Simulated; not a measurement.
# 1T-MnSSe bilayer (AB) in a perpendicular field

Aim: how the 1T-MnSSe bilayer (AB) screens a field along its normal, and what the field does to its bands. A positive field points along +c.

Main program and level: unnamed code; plane-wave DFT, PBEsol-D3(BJ), built-in PAW, in the first sound run; inputs show where later runs differ.

## (1) Starting point

The cell holds 6 atoms: 2 Se, 2 Mn and 2 S. Cell: a = 3.408 Å, b = 3.408 Å, c = 48.002 Å, α = 90.0°, β = 90.0°, γ = 120.0°. Regions: layer 1: 1T-MnSSe, 3 atoms (1 Se, 1 Mn and 1 S); layer 2: 1T-MnSSe, 3 atoms (1 Se, 1 Mn and 1 S). Vacuum lies along c.

## (2) Relaxation

The starting cell is a guess, so the in-plane lattice and the atoms are relaxed first, with the slab cut off from its images along the normal.

Contents of input.yaml:

```yaml
crystal:
  lattice:
    - [3.4079265, 0.0, 0.0]
    - [-1.70396325, 2.9513509232, 0.0]
    - [0.0, 0.0, 48.0019537889]
  atoms:
    - { symbol: Se, position: [0.6666666667, 0.3333333333, 0.411441586] }
    - { symbol: Mn, position: [0.0, 0.0, 0.4425826329], spin: 4.0 }
    - { symbol: S, position: [0.3333333333, 0.6666666667, 0.4682304598] }
    - { symbol: Se, position: [0.0, 0.0, 0.5317695402] }
    - { symbol: Mn, position: [0.3333333333, 0.6666666667, 0.562910587], spin: -4.0 }
    - { symbol: S, position: [0.6666666667, 0.3333333333, 0.588558414] }
  periodic: [true, true, false]
magnetization:
  spin_polarized: true
kpoints:
  mp_grid: { grid: [12, 12, 1] }
hamiltonian:
  xc: pbesol
  dispersion: d3bj
scf:
  occupations: { method: fermi_dirac, width: 0.05 }
  convergence: { dr2_threshold: 1.0e-09 }
relax:
  f_tol: 0.004
  max_steps: 90
  cell: {}
output:
  write_potential: true
  write_density: true
  volumetric_format: npy
```

Command:

```console
$ dft run input.yaml --threads 4 --pin off --max-ram 6144MiB --backend cpu --events-out ev --progress --plain --runs-dir out
```

Numbers of over 12 decimals in the logs are rounded to 6 here.

The log of the run:

```text
Warning: relax.cell: scf.convergence.dr2_threshold = 1e-9 eV is looser than the 1.75273422224e-10 eV advised for a relaxation that steers and ends on the stress (1e-10 eV for each atom of the cell: 6, times the square of relax.cell.stress_2d_tol = 0.05 N/m over 18.5 Å (the atoms' height at the walk's start and 5 Å past either face), 2.702e-2 GPa, over a crystal's default 0.05). What an SCF threshold leaves in a stress goes as its square root, and in the free energy as the threshold itself, and one threshold admits the most on a small cell: [figures from the program's tests cut] Set scf.convergence.dr2_threshold to 1.75273422224e-10 eV or tighter. [rest of the remark cut]
Engine: dft, x86_64-unknown-linux-gnu
Pseudopotentials: kind: paw
Pseudopotential: Se, paw, valence charge 16, recommended cutoff 420 eV (normal), Se.paw
Pseudopotential: Mn, paw, valence charge 15, recommended cutoff 420 eV (normal), Mn.paw
Pseudopotential: S, paw, valence charge 6, recommended cutoff 420 eV (normal), S.paw
Functional definition: PBEsol
  exchange = pbesol_x
  correlation = pbesol_c
Crystal: 6 atoms, lattice volume = 482.803 Å³
Basis set: ecut = 420 eV, 9437 PW (Γ), exchange–correlation on 48×48×648 points (8 copies of the dense FFT grid, shifted against one another)
Bands: 50, of which v1, the nominal top of the filled ones, is band 37 counted from 1 (36 counted from 0)
Symmetry: 6 space group operations
Space group: P3m1 (ITA 156), of the structure as read, at distance tolerance 7.8e-5 Å
Magnetic group: BNS 156.49 (UNI 1279), of the structure as read, at distance tolerance 7.8e-5 Å
k-points: 19 of 144 (time reversal used)
Non-local potential: Se, projectors of the file, l = 0: 2, l = 1: 2, l = 2: 3, l = 3: 1
Non-local potential: Mn, projectors of the file, l = 0: 3, l = 1: 2, l = 2: 3, l = 3: 1
Non-local potential: S, projectors of the file, l = 0: 2, l = 1: 2, l = 2: 2
PAW form: soft (Blöchl's): semilocal exchange-correlation on the pseudo side does not see the compensation charge
PAW frozen core: Se, regenerated for the run's functional, and the local potential with it (the file was generated under x = pbe(κ = 0.804, μ = 0.219515), c = pbe(β = 0.066725))
PAW frozen core: Mn, regenerated for the run's functional, and the local potential with it (the file was generated under x = pbe(κ = 0.804, μ = 0.219515), c = pbe(β = 0.066725))
PAW frozen core: S, regenerated for the run's functional, and the local potential with it (the file was generated under x = pbe(κ = 0.804, μ = 0.219515), c = pbe(β = 0.066725))
PAW one-centre angular grid: Se, 590 points (default); XC on 64 Gauss nodes
PAW one-centre angular grid: Mn, 590 points (default); XC on 64 Gauss nodes
PAW one-centre angular grid: S, 110 points (default); XC on 64 Gauss nodes
Initial density: superposition of atomic densities (neutral atoms: chi_scale 0, normalization atom)
Starting moments: Σ|m| = 8 μB on 2 of 6 sites
Starting magnetic order: compensated ferrimagnet; no operation exchanges its spin sublattices
Initial wavefunctions: pseudopotential atomic-orbital guess
Functional: x = pbesol(κ = 0.804, μ = 0.123457), c = pbesol(β = 0.046)
SCF iter   1: F=—  HF=-20360.129832 eV  |F-HF|=—  |Δ(HF+E_count)|=         —  Δρ=1.85e-2 (↑1.85e-2 ↓1.85e-2)  dr2=3.56e0  dr2_m=7.65e-1  M=-0.001 μB ∫|m|=7.526 μB  β_m=0.30  ethr=3.10e-3  ⟨swp⟩=15.5  Hψ=12623  notcnv=0  defer=42
Mixer restart at iter 1: flushing history
preconditioner: auto → LDOS  [metal: Δε(μ)=0.122 eV  Ē_g=9.586 eV  σ=0.050 eV  W_gap=0.44  n_scr=30 (ndim 8)  ℏωp=10.4 eV  f_vac=0.744  D(μ)=0.39/eV (n_scr^D=4)]
spin=Collinear: LDOS preconditioning applied to the charge; magnetization (m = ρ↑ − ρ↓) channel mixes plain (no charge-response kernel on spin).
SCF iter   2: F=—  HF=-20359.110645 eV  |F-HF|=—  |Δ(HF+E_count)|=    1.02e0  Δρ=9.34e-3 (↑9.34e-3 ↓9.30e-3)  dr2=4.05e-1  dr2_m=2.90e-1  M=0.055 μB ∫|m|=7.465 μB  β_m=0.38  ethr=3.10e-3  ⟨swp⟩=2.7  Hψ=3073  notcnv=0  defer=228
SCF iter   3: F=—  HF=-20359.453180 eV  |F-HF|=—  |Δ(HF+E_count)|=   3.43e-1  Δρ=6.52e-3 (↑6.52e-3 ↓6.16e-3)  dr2=6.74e-2  dr2_m=1.54e-1  M=0.031 μB ∫|m|=7.269 μB  β_m=0.69  ethr=5.47e-4  ⟨swp⟩=3.5  Hψ=3658  notcnv=0  defer=228
SCF iter   4: F=—  HF=-20360.014325 eV  |F-HF|=—  |Δ(HF+E_count)|=         —  Δρ=7.71e-3 (↑7.11e-3 ↓7.71e-3)  dr2=9.56e-2  dr2_m=2.30e-1  M=-0.035 μB ∫|m|=6.502 μB  β_m=0.69  ethr=9.11e-5  ⟨swp⟩=4.4  Hψ=4865  notcnv=0  defer=193
SCF iter   5: F=—  HF=-20359.988633 eV  |F-HF|=—  |Δ(HF+E_count)|=   2.57e-2  Δρ=2.65e-3 (↑2.65e-3 ↓2.14e-3)  dr2=3.15e-2  dr2_m=1.82e-2  M=-0.027 μB ∫|m|=6.363 μB  β_m=0.79  ethr=9.11e-5  ⟨swp⟩=4.3  Hψ=3734  notcnv=0  defer=160
SCF iter   6: F=—  HF=-20359.991084 eV  |F-HF|=—  |Δ(HF+E_count)|=   2.45e-3  Δρ=1.11e-3 (↑6.55e-4 ↓1.11e-3)  dr2=2.69e-2  dr2_m=1.75e-3  M=-0.044 μB ∫|m|=6.309 μB  β_m=0.69  ethr=4.26e-5  ⟨swp⟩=3.7  Hψ=4017  notcnv=0  defer=139
SCF iter   7: F=—  HF=-20359.988963 eV  |F-HF|=—  |Δ(HF+E_count)|=   2.12e-3  Δρ=4.55e-4 (↑3.88e-4 ↓4.55e-4)  dr2=4.13e-4  dr2_m=7.23e-4  M=-0.043 μB ∫|m|=6.296 μB  β_m=0.71  ethr=3.63e-5  ⟨swp⟩=2.7  Hψ=2891  notcnv=0  defer=139
SCF iter   8: F=—  HF=-20359.989100 eV  |F-HF|=—  |Δ(HF+E_count)|=   1.37e-4  Δρ=1.42e-4 (↑8.31e-5 ↓1.42e-4)  dr2=2.13e-4  dr2_m=4.25e-5  M=-0.044 μB ∫|m|=6.286 μB  β_m=0.70  ethr=5.58e-7  ⟨swp⟩=3.6  Hψ=4308  notcnv=0  defer=139
SCF iter   9: F=—  HF=-20359.989090 eV  |F-HF|=—  |Δ(HF+E_count)|=   1.07e-5  Δρ=2.83e-5 (↑2.58e-5 ↓2.83e-5)  dr2=1.27e-5  dr2_m=2.13e-6  M=-0.044 μB ∫|m|=6.283 μB  β_m=0.72  ethr=2.88e-7  ⟨swp⟩=2.6  Hψ=2778  notcnv=0  defer=139
SCF iter  10: F=—  HF=-20359.989098 eV  |F-HF|=—  |Δ(HF+E_count)|=   7.74e-6  Δρ=1.88e-5 (↑1.03e-5 ↓1.88e-5)  dr2=2.62e-6  dr2_m=4.72e-7  M=-0.044 μB ∫|m|=6.284 μB  β_m=0.63  ethr=1.71e-8  ⟨swp⟩=3.1  Hψ=3651  notcnv=0  defer=139
SCF iter  11: F=—  HF=-20359.989098 eV  |F-HF|=—  |Δ(HF+E_count)|=   1.96e-7  Δρ=3.13e-6 (↑2.85e-6 ↓3.13e-6)  dr2=7.82e-8  dr2_m=2.42e-8  M=-0.044 μB ∫|m|=6.284 μB  β_m=0.72  ethr=3.55e-9  ⟨swp⟩=2.7  Hψ=3185  notcnv=0  defer=139
SCF iter  12: F=—  HF=-20359.989098 eV  |F-HF|=—  |Δ(HF+E_count)|=   1.83e-7  Δρ=9.50e-7 (↑9.50e-7 ↓9.05e-7)  dr2=6.57e-9  dr2_m=2.73e-9  M=-0.044 μB ∫|m|=6.284 μB  β_m=0.70  ethr=1.06e-10  ⟨swp⟩=3.1  Hψ=3957  notcnv=0  defer=139
SCF iter  13: F=—  HF=-20359.989098 eV  |F-HF|=—  |Δ(HF+E_count)|=   2.68e-9  Δρ=3.16e-7 (↑3.16e-7 ↓3.08e-7)  dr2=5.38e-10  dr2_m=3.26e-10  M=-0.044 μB ∫|m|=6.284 μB  β_m=0.77  ethr=8.87e-12  ⟨swp⟩=3.0  Hψ=3847  notcnv=0  defer=139
[...]
SCF iter   3: F=—  HF=-20360.204909 eV  |F-HF|=—  |Δ(HF+E_count)|=   5.08e-7  Δρ=8.44e-6 (↑8.44e-6 ↓8.44e-6)  dr2=3.80e-7  dr2_m=1.97e-7  M=-0.122 μB ∫|m|=5.330 μB  β_m=0.67  ethr=5.49e-9  ⟨swp⟩=2.4  Hψ=2678  notcnv=0  defer=2
SCF iter   4: F=—  HF=-20360.204909 eV  |F-HF|=—  |Δ(HF+E_count)|=   9.33e-7  Δρ=4.10e-6 (↑4.10e-6 ↓3.93e-6)  dr2=6.44e-8  dr2_m=5.04e-8  M=-0.122 μB ∫|m|=5.329 μB  β_m=0.73  ethr=5.14e-10  ⟨swp⟩=3.2  Hψ=3494  notcnv=0  defer=2
SCF iter   5: F=—  HF=-20360.204910 eV  |F-HF|=—  |Δ(HF+E_count)|=   1.67e-7  Δρ=8.66e-7 (↑7.25e-7 ↓8.66e-7)  dr2=1.67e-8  dr2_m=1.85e-10  M=-0.122 μB ∫|m|=5.329 μB  β_m=0.63  ethr=8.70e-11  ⟨swp⟩=2.9  Hψ=3833  notcnv=0  defer=2
SCF iter   6: F=—  HF=-20360.204910 eV  |F-HF|=—  |Δ(HF+E_count)|=   8.12e-9  Δρ=1.45e-7 (↑1.35e-7 ↓1.45e-7)  dr2=1.95e-10  dr2_m=2.86e-11  M=-0.122 μB ∫|m|=5.329 μB  β_m=0.68  ethr=2.26e-11  ⟨swp⟩=3.0  Hψ=3710  notcnv=0  defer=2
SCF iter   7: F=—  HF=-20360.204910 eV  |F-HF|=—  |Δ(HF+E_count)|=   8.03e-9  Δρ=1.62e-7 (↑8.43e-8 ↓1.62e-7)  dr2=1.04e-9  dr2_m=1.05e-11  M=-0.122 μB ∫|m|=5.329 μB  β_m=0.71  ethr=1.00e-12  ⟨swp⟩=3.3  Hψ=3618  notcnv=0  defer=2
iter 8 met the thresholds in force, and the SCF goes on: an eigenvalue changes by 2.72 meV, over its tolerance of 0.05 meV (output.eigenvalues, Limitations)
SCF iter   8: F=-20360.204910 eV  HF=-20360.204910 eV  |F-HF|=5.82e-11  |Δ(HF+E_count)|=   2.35e-9  Δρ=2.97e-8 (↑2.45e-8 ↓2.97e-8)  dr2=1.02e-11  dr2_m=1.42e-12  M=-0.122 μB ∫|m|=5.329 μB  β_m=0.66  ethr=1.00e-12  ⟨swp⟩=15.4  Hψ=13084  notcnv=0
iter 9 met the thresholds in force, and the SCF goes on: an eigenvalue changes by 0.06 meV, over its tolerance of 0.05 meV (output.eigenvalues, Limitations)
SCF iter   9: F=-20360.204910 eV  HF=-20360.204910 eV  |F-HF|=3.64e-12  |Δ(HF+E_count)|=  2.11e-10  Δρ=2.34e-8 (↑1.87e-8 ↓2.34e-8)  dr2=2.90e-11  dr2_m=3.55e-13  M=-0.122 μB ∫|m|=5.329 μB  β_m=1.00  ethr=1.00e-12  ⟨swp⟩=7.9  Hψ=9708  notcnv=0
Mixer restart at iter 9: flushing history
iter 10 met the thresholds in force, and the SCF goes on: an eigenvalue changes by 0.12 meV, over its tolerance of 0.06 meV (output.eigenvalues, Limitations)
SCF iter  10: F=-20360.204910 eV  HF=-20360.204910 eV  |F-HF|=4.33e-10  |Δ(HF+E_count)|=  1.64e-10  Δρ=8.32e-8 (↑4.92e-8 ↓8.32e-8)  dr2=1.56e-10  dr2_m=1.69e-12  M=-0.122 μB ∫|m|=5.329 μB  β_m=1.00  ethr=1.00e-12  ⟨swp⟩=6.8  Hψ=8941  notcnv=0  κ⁻¹=1.0e0(r=1)
SCF iter  11: F=-20360.204910 eV  HF=-20360.204910 eV  |F-HF|=7.82e-10  |Δ(HF+E_count)|=  6.18e-11  Δρ=8.80e-8 (↑8.80e-8 ↓4.69e-8)  dr2=1.00e-9  dr2_m=3.87e-12  M=-0.122 μB ∫|m|=5.329 μB  β_m=1.00  ethr=1.00e-12  ⟨swp⟩=5.5  Hψ=8375  notcnv=0  κ⁻¹=2.9e-2(r=2)
SCF iter  12: F=-20360.204910 eV  HF=-20360.204910 eV  |F-HF|=1.75e-10  |Δ(HF+E_count)|=  1.46e-10  Δρ=2.13e-8 (↑8.55e-9 ↓2.13e-8)  dr2=1.15e-11  dr2_m=2.14e-13  M=-0.122 μB ∫|m|=5.329 μB  ethr=1.00e-12  ⟨swp⟩=5.4  Hψ=7663  notcnv=0
SCF 8 converged in 12 iterations: F = -20360.204910 eV  dr2 = 1.15e-11
relax step   8: F+E_penalty+E_count = -20360.20490966 eV  Δ(F+E_penalty+E_count) = +1.552e-3 eV  max|allowed force component| = 1.794e-3 eV/Å  Δτ_max = 0.0000 Å  P = -0.003 N/m  Ω = 430.700 Å³  fix = [c, alpha, beta]  reactions: c -0.000 N/m  stress off target by 2.55e-3 N/m on what of the cell is left free  SCF on the basis re-selected at this cell (its energy is not comparable with the rows above)  (12 SCF iters)
basis re-selected at this cell: Δ(F+E_penalty+E_count) = +1.552e-3 eV, ΔP = -0.002 N/m vs the last step (what re-selecting the basis moved, of the pressure what is left beyond the Pulay correction that the steps carried, after the strain that the cell walked since its last selection, with what the two solves' SCF thresholds leave and, on support functions, any second-order correction that the steps lacked; it is no m [...]
WARN: The output density's exchange-correlation potential varies sharply where the density is thin. Do not read a vacuum level from v_tot or v_xc, or from such a field of the output density. On a cell that repeats whose density bears no net charge and no dipole along the vacuum's axis use v_es (v_loc + v_h of the components); under efield.dipole_correction with no amplitude use v_es + v_field, which holds any externa [...]
SCF converged after 12 iterations
an eigenvalue changed by more than its tolerance at an iteration that met the thresholds in force, so the SCF went on 3 times, its first undamped step at iteration 9: the last check found none over its tolerance
Magnetization: -0.1218 μB (36.9391 up, 37.0609 down)
Absolute magnetization: 5.3260 μB (∫|ρ↑−ρ↓|, with the PAW one-centre terms)
Spin contamination: 2.5336 ħ² per cell (⟨S²⟩ above its minimum at these occupations)
Per-site moments (μB) at R_I (Å): [(-0.031804, 1.000638), (2.250246, 0.932364), (-0.029214, 0.932364), (0.022087, 0.999464), (-2.339556, 0.935694), (0.027219, 0.935694)]
Free energy (F): -20360.204910 eV
Harris-Foulkes:  -20360.204910 eV  (|F-HF|=1.75e-10)
Internal energy: -20360.176218 eV  (E = F + TS)
E sigma→0 (E₀):  -20360.190564 eV
Entropy (-TS):   -0.028692 eV (-4.782 meV/atom)
Fermi energy:    -5.249413 eV
--- Per-component energies (eV) ---
  E_band       = -2444.171697
  E_kinetic    = 1064.638708
  E_local      = -477891.229094  (includes V_loc(G=0)·N_el)
  E_nonlocal   = -641.299247
  E_hartree    = 237928.090869
  E_xc         = -627.236697
  E_vxc        = -664.511062  (∫ρ·V_xc dr)
  E_paw        = -7443.982028  (= ΣΔE_a)
  E_vpaw       = -167.952345  (= ΣTr[D̂ρ^β])
  E_aug_tail   = -0.001197  (compensation charges beyond the density's cutoff)
  E_ewald      = 227249.832371
  E_disp       = -1.470003  (pairwise vdW)
  E_core_change = 2.480100  (= ΣΔE_core)
  E_smearing   = -0.028692  (= −TS)
  E_closure    = -0.000000  (closes the sum)
  Σ components = -20360.204910   (vs F -20360.204910, Δ=0.00e0)
--- Forces (eV/Å), atoms counted from 1 ---
  atom   1  Se     0.00000000    -0.00000000    -0.00103683
  atom   2  Mn     0.00000000     0.00000000     0.00179461
  atom   3  S      0.00000000     0.00000000    -0.00085223
  atom   4  Se     0.00000000    -0.00000000     0.00044585
  atom   5  Mn     0.00000000     0.00000000    -0.00075547
  atom   6  S      0.00000000     0.00000000     0.00040608
  max |Σ_I F_I| component: 2.00e-6 eV/Å
--- 2D stress c σ (N/m, compression-positive) ---
       -0.002551      -0.000000      -0.000000
       -0.000000      -0.002551      -0.000000
       -0.000000      -0.000000      -0.000000
  P = ½ c Tr σ = -0.0026 N/m
--- Band table (eV; the first three rows and the last of 38) ---
  k-point 0 ↑: bands = [... 33 lower, -5.2921, -5.2921, -4.6366, -4.6259, -4.6259, -4.4517, -4.4517, -2.6269, ... 9 higher]
  k-point 1 ↑: bands = [... 33 lower, -5.8145, -5.5654, -4.9937, -4.8219, -4.6596, -4.2543, -4.1732, -3.1749, ... 9 higher]
  k-point 2 ↑: bands = [... 33 lower, -6.2593, -5.9946, -5.3425, -5.1081, -4.8604, -4.0948, -4.0166, -3.8923, ... 9 higher]
  k-point 18 ↓: bands = [... 33 lower, -8.0112, -7.0062, -6.4422, -6.3715, -4.5234, -4.5039, -4.2580, -4.2217, ... 9 higher]
  the weakly bound empty levels are not read free of the cell's end (no_gap_told)
--- Relaxed structure (7 steps of the walk, 7 accepted, 1 SCFs on fresh bases) ---
  F+E_penalty+E_count = -20360.20490966 eV   max|allowed force component| = 1.794e-3 eV/Å   (the final SCF, on the basis selected at the relaxed cell)
  cell:  # Å, volume = 430.6999 Å³
    - [3.218790, 0, 0]
    - [-1.609395, 2.787554, 0]
    - [0, 0, 48.0019537889]
  atoms:
    - { symbol: Se, position: [0.666667, 0.333333, 0.410982] }
    - { symbol: Mn, position: [9.180890993914007e-19, 0, 0.443463] }
    - { symbol: S, position: [0.333333, 0.666667, 0.470266] }
    - { symbol: Se, position: [-2.2245376764737575e-18, 0, 0.529636] }
    - { symbol: Mn, position: [0.333333, 0.666667, 0.562024] }
    - { symbol: S, position: [0.666667, 0.333333, 0.589121] }
```

Wall time 2.1 min (4 threads of Intel Xeon 6975P-C (Granite Rapids), shared host); peak memory 1.5 GiB.

The steps of the relaxation:

| step | energy less that of the first step (eV) | largest force component (eV/Å) | volume (Å³) |
| --- | --- | --- | --- |
| 1 | 0.0000 | 0.3716 | 482.80 |
| 2 | -0.1385 | 0.3594 | 459.89 |
| 3 | -0.1983 | 0.3872 | 428.46 |
| 4 | -0.2126 | 0.1743 | 425.94 |
| 5 | -0.2173 | 0.0135 | 430.56 |
| 6 | -0.2174 | 0.0044 | 430.66 |
| 7 | -0.2174 | 0.0016 | 430.70 |
| 8* | -0.2158 | 0.0018 | 430.70 |

Relaxation steps marked * repeat the geometry before them on a plane-wave basis chosen anew for their cell, so energy and pressure can jump there.

Forces are held to the 6 operations that the run works with; a distortion that breaks them can't arise in this run.

| cell as run | before | after | change |
| --- | --- | --- | --- |
| a (Å) | 3.408 | 3.219 | -5.5 % |
| b (Å) | 3.408 | 3.219 | -5.5 % |

The atoms that moved most (Å, along periodic axes as changes of fractional coordinates times the final cell, across vacuum about the mean position):

| atom | dx | dy | dz | length |
| --- | --- | --- | --- | --- |
| Se4 | 0.000 | 0.000 | -0.102 | 0.102 |
| S3 | 0.000 | 0.000 | 0.098 | 0.098 |
| Mn5 | 0.000 | 0.000 | -0.043 | 0.043 |
| Mn2 | 0.000 | 0.000 | 0.042 | 0.042 |
| S6 | 0.000 | 0.000 | 0.027 | 0.027 |
| Se1 | 0.000 | 0.000 | -0.022 | 0.022 |

The relaxed structure:

```xyz
6
Lattice="3.2188 0.0000 0.0000 -1.6094 2.7876 0.0000 0.0000 0.0000 48.0020" Properties=species:S:1:pos:R:3
Se    1.6094    0.9292   19.7280
Mn    0.0000    0.0000   21.2871
S     0.0000    1.8584   22.5737
Se    0.0000    0.0000   25.4236
Mn    0.0000    1.8584   26.9783
S     1.6094    0.9292   28.2790
```

Numbers from this step:

| Property | Result |
| --- | --- |
| energy at zero smearing | -20360.1906 eV |
| total moment | -0.1218 μB |
| site moments | -0.03180, 2.250, -0.02921, 0.02209, -2.340, 0.02722 μB |

Site moment by atom:

| atom | site moment (μB) |
| --- | --- |
| Se1 | -0.03 |
| Mn2 | 2.25 |
| S3 | -0.03 |
| Se4 | 0.02 |
| Mn5 | -2.34 |
| S6 | 0.03 |

The lattice constant a goes from 3.408 to 3.219 Å.

[end of part 1 of 3]

[Logs are printed without paths, hosts, clocks, repeated set-up lines and the standing remarks that a program may print on its own settings, such as how far it seeks lower states.]

[Hosts, paths, dates, database ids (printed as entryN), source tags and the programs' standing remarks are cut or masked in the printed files.]

[Maps of the electrostatic potential energy from the program leave out the sawtooth potential of an applied field or a dipole correction, so their vacuum need not be flat; planar profiles and work functions include it.]
